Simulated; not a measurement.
# CaSe/CaS: short-period superlattices, part 5 of 5

Wanted: band edges and complex bands along the stacking of CaSe/CaS. The crystals are CaSe rock salt(001) and CaS rock salt(001), on a common net of side 4.126 Å (-2.1 % and +2.2 % against typed lattice constants near PBE's). Layer spacings come from each crystal relaxed along the normal on that net, and the joins take the mean spacing. The stacks are then relaxed. The first steps treat the bulk crystals alone. PBEsol has lattice constants of its own, so the true strain differs.

PBEsol DFT, plane waves, PAW files (the session's first sound run).

So far, gap on path (eV): step 3 (the bulk crystal and its band edges, strain -0.021, crystal CaSe rock salt(001)) 1.85; step 5 (the bulk crystal and its band edges, strain 0.0219, crystal CaS rock salt(001)) 2.26; step 7 (band edges of the superlattice, atomic layers of each crystal 2×2, k-mesh 6×6×2) 1.99; step 10 (band edges of the superlattice, atomic layers of each crystal 4×2, k-mesh 6×6×2) 1.92; step 13 (band edges of the superlattice, atomic layers of each crystal 2×1, k-mesh 6×6×4) 1.96.

## 14. Minibands and complex bands along the stacking, atomic layers of each crystal 2×1, k-mesh 6×6×4

This step: PBEsol DFT, plane waves, PAW files; complex bands by layer matching along the plane's normal.

The whole cell is now the period, so open channels are minibands and Im kz is the decay through the stack.

File input.yaml:

```yaml
crystal:
  lattice:
    - [4.126, 0.0, 0.0]
    - [0.0, 4.126, 0.0]
    - [2.063, 2.063, 8.6636810944]
  atoms:
    - { symbol: Se, position: [-0.001681192, -0.001681192, 0.003362303] }
    - { symbol: Ca, position: [0.5021984126, 0.5021984126, -0.0043969196] }
    - { symbol: Se, position: [0.3320341372, 0.3320341372, 0.3359318067] }
    - { symbol: Ca, position: [-0.1718454674, -0.1718454674, 0.3436910292] }
    - { symbol: S, position: [-0.3348235274, -0.3348235274, 0.6696470548] }
    - { symbol: Ca, position: [0.1651764726, 0.1651764726, 0.6696470548] }
kpoints:
  mp_grid: { grid: [6, 6, 4] }
scf:
  occupations: { method: fixed }
  max_iter: 120
hamiltonian:
  xc: pbesol
output:
  eigenvalues: true
  transmission:
    leads: [[0, 0]]
    kpoints: [[0.0, 0.0], [0.5, 0.0]]
    e_range: [-1.5, 3.46]
    de: 0.07
```

Command:

```bash
$ dft run input.yaml --threads 8 --pin off --max-ram 20480MiB --backend cpu --events-out ev --progress --plain --runs-dir out
```

Numbers of over 12 decimals in the logs are rounded to 6 here.

Log:

```text
[...]
Crystal: 6 atoms, lattice volume = 147.489 Å³
Basis set: ecut = 420 eV, 2865 PW (Γ)
Bands: 41, of which v1, the nominal top of the filled ones, is band 34 counted from 1 (33 counted from 0)
Symmetry: 4 space group operations
k-points: 47 of 144
[...]
k-point 46: bands = [... 30 lower, 5.2851, 5.3134, 5.8979, 5.9009, 8.8031, 10.1067, 10.2531, 12.0046, ... 3 higher]
--- Transmission ---
  basis      : 145 plane waves across, 14 finite elements along
  points     : 2, as listed
[...]
crystal 0  : Se2Ca3S1, at the sites [0, 0], period 8.6637 Å: whole cells are its period
[...]
channels       : 0.000000e0 a spin
[...]
slowest decay  : 0.1795 /Å at (0.0000, 0.0000)
[key lines of the parts left out:]
SCF converged after 7 iterations
Free energy (F): -17127.064466 eV
Fermi energy:    6.834266 eV
```

Wall time 8 s (8 threads of Intel Xeon Platinum 8375C at 2.90GHz (Ice Lake), shared host); peak memory 0.98 GiB.

At the listed wavevectors the last open channel is at -0.03 eV and the next at +2.00 eV on the grid. At +0.95 eV, the grid energy nearest the filling level (the middle of the gap on the SCF mesh), the slowest state at the listed wavevectors decays with κ = 0.179 Å⁻¹, its amplitude falling by e over 5.6 Å.

## 15. A repeat with changed settings

This step: PBEsol DFT, plane waves, PAW files; complex bands by layer matching along the plane's normal; changed: hamiltonian.dispersion = "d3bj", basis.ecutwfc = "14.7 Ry".

This run repeats an earlier one, its twin (the minibands run), with two settings changed (hamiltonian.dispersion, basis.ecutwfc; files written aside). It is meant to test that a pairwise dispersion term, which adds to the energy and not to the potential, leaves the transmission of fixed atoms as it is and whether the cutoff is converged.

Edit input.yaml of step 14 so:

```diff
@@ -19,2 +19,3 @@
   xc: pbesol
+  dispersion: d3bj
 output:
@@ -26 +27,3 @@
     de: 0.07
+basis:
+  ecutwfc: "14.7 Ry"
```

Log:

```text
Warning: basis.ecutwfc = 200.003689 eV is below the records' recommended 420 eV, and the density's cutoff is lower with it unless basis.ecutrho_ratio is high enough to keep the records' density cutoff: compare with a run at a higher cutoff
[...]
Crystal: 6 atoms, lattice volume = 147.489 Å³
Basis set: ecut = 200.003689 eV, 975 PW (Γ)
Bands: 41, of which v1, the nominal top of the filled ones, is band 34 counted from 1 (33 counted from 0)
Symmetry: 4 space group operations
k-points: 47 of 144
[...]
SCF iter   1: F=—  HF=-17120.337177 eV  |F-HF|=—  |Δ(HF+E_count)|=         —  Δρ=2.48e-2  dr2=3.67e-1  ethr=1.77e-3  ⟨swp⟩=4.9  Hψ=6421  notcnv=0  defer=205
[...]
SCF iter   8: F=-17118.978016 eV  HF=-17118.978016 eV  |F-HF|=6.98e-10  |Δ(HF+E_count)|=   4.30e-8  Δρ=1.32e-6  dr2=2.32e-9  ethr=1.47e-10  ⟨swp⟩=14.8  Hψ=8334  notcnv=0
SCF 1 converged in 8 iterations: F = -17118.978016 eV  dr2 = 2.32e-9
[...]
transmission: 12 of 24 steps passed
transmission: 24 of 24 steps passed
SCF converged after 8 iterations
Free energy (F): -17118.978016 eV
[...]
Internal energy: -17118.978016 eV  (E = F + TS)
E sigma→0 (E₀):  -17118.978016 eV
Fermi energy:    6.810500 eV
[...]
--- Band table (eV; the first three rows and the last of 47) ---
  k-point 0: bands = [... 30 lower, 6.0652, 6.7752, 6.8104, 6.8105, 9.2929, 9.3445, 10.2250, 10.7758, ... 3 higher]
  k-point 1: bands = [... 30 lower, 6.1727, 6.2473, 6.7036, 6.7037, 9.0460, 9.7483, 10.5847, 10.6851, ... 3 higher]
  k-point 2: bands = [... 30 lower, 6.3210, 6.3211, 6.5548, 6.5549, 8.9682, 10.2328, 10.3995, 10.9826, ... 3 higher]
  k-point 46: bands = [... 30 lower, 5.2801, 5.3228, 5.8843, 5.8933, 8.9652, 10.2873, 10.4980, 12.1264, ... 3 higher]
--- Transmission ---
  basis      : 69 plane waves across, 12 finite elements along
  points     : 2, as listed
[...]
crystal 0  : Se2Ca3S1, at the sites [0, 0], period 8.6637 Å: whole cells are its period
[...]
channels       : 0.000000e0 a spin
[...]
slowest decay  : 0.1862 /Å at (0.0000, 0.0000)
```

The job ended after 2.9 s (8 threads; peak memory 0.49 GiB).

Residual by cycle:

cycle, log10 residual and a bar from the least value:
```
        1       -0.4 ##############################
        2       -0.9 ############################
        3       -2.2 #######################
        4       -3.3 ####################
        5       -4.9 ##############
        6       -5.8 ##########
        7       -7.0 ######
        8       -8.6
```

The run finished with changed settings (hamiltonian.dispersion = "d3bj" and basis.ecutwfc = "14.7 Ry"); it serves as a test.

Side by side:

| quantity | this run | sound run | difference |
| --- | --- | --- | --- |
| Fermi energy (eV) | 6.8105 | 6.8343 | -0.0238 |
| gap on the k-mesh (eV) | 2.1547 | 1.9587 | 0.196 |
| decay constant at the filling level, zone centre (Å⁻¹) | 0.18618 | 0.17946 | 0.00672 |
| decay constant at the filling level, slowest listed point (Å⁻¹) | 0.1862 | 0.1795 | 0.00670 |

One result that differs is the gap on the k-mesh, 2.15 eV against 1.96 eV.

## 16. Results

| Quantity | Value |
| --- | --- |
| gap, 2+2 layers | 1.99 eV |
| gap, 4+2 layers | 1.92 eV |
| gap, 2+1 layers | 1.96 eV |
| least decay at +1.02 eV, listed points, 2+2 layers | 0.190 Å⁻¹ |
| least decay at +0.95 eV, listed points, 4+2 layers | 0.181 Å⁻¹ |
| least decay at +0.95 eV, listed points, 2+1 layers | 0.179 Å⁻¹ |

**Reading.** The gap is smallest for 4+2 layers and largest for 2+2, a spread of 0.078 eV (1.92 to 1.99 eV). Only the first crystal's layer differs between these two. Thickening the first crystal alone, from 2 to 4 planes, takes the gap from 1.99 to 1.92 eV. A semilocal functional narrows gaps.

[Logs are printed without paths, hosts, clocks, repeated set-up lines and the standing remarks that a program may print on its own settings, such as how far it seeks lower states.]

[Hosts, paths, dates, database ids (printed as entryN), source tags and the programs' standing remarks are cut or masked in the printed files.]
